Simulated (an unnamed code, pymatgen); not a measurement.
## ZnMo: calculated diffraction lines

Space group P4/nmm (no. 129, origin choice 1), a = 2.6476 Å, c = 8.6186 Å.

```csv
site,atom,x,y,z
2c,Mo,1/2,0,0.3646
2c,Zn,1/2,0,0.8806
```

A made-up structure: cell and coordinates come from a PBE relaxation of a made-up starting structure.

Predict the lines for X-rays of λ = 0.6199 Å, 2° to 40° (lines of intensity 0.5 or more), with no thermal factor.

```csv
2θ (°),d (Å),I,hkl
4.122,8.6186,3.6,001
12.387,2.8729,2.2,003
14.069,2.5309,3.0,101
15.795,2.2559,100.0,102
16.542,2.1546,21.2,004
19.059,1.8722,29.7,110
22.794,1.5685,1.6,113
24.780,1.4446,2.1,105
25.339,1.4132,23.9,114
27.081,1.3238,10.2,200
28.421,1.2626,15.6,106
29.879,1.2023,0.8,203
30.642,1.1730,0.7,211
31.504,1.1417,24.4,212
31.900,1.1279,11.3,204
33.441,1.0773,2.1,008
35.072,1.0287,1.1,117
37.033,0.9760,1.4,215
38.673,0.9361,3.0,220
38.773,0.9338,4.8,118
39.661,0.9137,9.7,216
```

The strongest lines are 102 at 15.79°, 110 at 19.06° and 212 at 31.50°. Calculated with pymatgen: kinematic powder X-ray diffraction, neutral independent atoms without anomalous dispersion, Lorentz-polarisation factor of an unpolarised beam without monochromator.

Intensity goes as |F|² × multiplicity × Lorentz-polarisation factor, with F = Σ f exp(−B s²) × Σ exp 2πi(hx + ky + lz) over the elements, s = sin θ/λ (f in electrons):

| hkl | s (Å⁻¹) | Mo: f·T × phase sum | Zn: f·T × phase sum | abs F | m | LP | I |
| --- | --- | --- | --- | --- | --- | --- | --- |
| 102 | 0.222 | 32.07 × (0.00+1.98i) | 23.51 × (0.00+2.00i) | 110.5 | 8 | 103.0 | 100.0 |
| 113 | 0.319 | 27.55 × (-1.66) | 20.04 × (1.26) | 20.6 | 8 | 48.3 | 1.6 |
| 105 | 0.346 | 26.52 × (0.00+1.79i) | 19.13 × (0.00-1.14i) | 25.7 | 8 | 40.6 | 2.1 |

For 102, |F| is 99 % of what all atoms in phase would give; for 113 it is 22 %.

Q: Which lines appear with neutrons of λ = 2.52 Å between 0° and 80°, and how strong are they (all lines; isotropic B of 0.25 Å² (Mo) and 0.2 Å² (Zn))?

| 2θ (°) | d (Å) | I | hkl |
| --- | --- | --- | --- |
| 16.813 | 8.6186 | 0.2 | 001 |
| 34.002 | 4.3093 | 0.1 | 002 |
| 52.028 | 2.8729 | 1.0 | 003 |
| 59.715 | 2.5309 | 1.1 | 101 |
| 67.910 | 2.2559 | 100.0 | 102 |
| 71.575 | 2.1546 | 22.5 | 004 |

The strongest lines are 102 at 67.91°, 004 at 71.58° and 101 at 59.72°. These are simulated lines (pymatgen; kinematic powder neutron diffraction, constant wavelength, bound coherent scattering lengths of natural elements, Lorentz factor 1/(sin² θ cos θ), nuclear scattering alone).

Scattering powers: Mo Z = 42, b = 6.715 fm and Zn Z = 30, b = 5.68 fm.

Wall times of the underlying runs (ZnMo), all on 4 threads of AMD EPYC 7B13 (Zen 3), shared host:

| program | run | level | atoms | k-mesh | cutoff | wall time |
| --- | --- | --- | --- | --- | --- | --- |
| pymatgen | X-ray powder pattern | – | – | – | – | 1.6 s |
| pymatgen | neutron powder pattern | – | – | – | – | 1.5 s |
| unnamed code | cell relaxation | PBE | 4 | 10×10×3 | 420 eV | 9.7 s |

[Logs are printed without paths, hosts, clocks, repeated set-up lines and the standing remarks that a program may print on its own settings, such as how far it seeks lower states.]

[A formula made up here can match a known compound.]
